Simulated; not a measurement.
# Calculated records

**Gap series from Os(0001) / 4.75 Å vacuum / Os(0001)**

The cell holds 24 atoms: 24 Os. Cell: a = 2.734 Å, b = 2.734 Å, c = 66.267 Å, α = 90.0°, β = 90.0°, γ = 120.0°. It derives from Os. Regions: left lead, 12 atoms (12 Os); right lead, 12 atoms (12 Os). Vacuum lies along c.

```yaml
method: plane-wave DFT, PBEsol, PAW files; density and current solved under bias between two reservoirs (Landauer), atoms on ideal sites; PAW set soft_1
program: unnamed code
settings_of_one_run: cutoff 420 eV, 8×8×1 k-mesh, Fermi-Dirac occupations, smearing width 0.1 eV, left face Os(0001), right face Os(0001), gap 4.75 A, plane to plane, PAW set soft 1
cost: 3 runs, 17 min in all on 4 threads of Arm Neoverse V1, shared host (the runs of this entry)
notes: The program’s warnings: xc potential rough in thin density. Spin-orbit coupling is left out, which matters for Os.
i_v_at_0p6_v_gap_3p25_a: 0.2605 G0 per cell
i_v_at_0p6_v_gap_4p75_a: 0.1010 G0 per cell
i_v_at_0p6_v_gap_6p5_a: 0.003265 G0 per cell
decay_constant_beta_over_all_gaps: 1.36 Å⁻¹
decay_constant_beta_between_the_two_widest_gaps: 1.96 Å⁻¹
apparent_barrier_2beta_2_8m_from_the_widest_gaps: 3.66 eV
```

Between the two widest gaps the current (at 0.6 V) falls by a factor of 7.1 per ångström (β = 2.0 Å⁻¹), an apparent barrier of 3.7 eV. The gaps are counted from plane to plane of nuclei.

[Logs are printed without paths, hosts, clocks, repeated set-up lines and the standing remarks that a program may print on its own settings, such as how far it seeks lower states.]

[Hosts, paths, dates, database ids (printed as entryN), source tags and the programs' standing remarks are cut or masked in the printed files.]
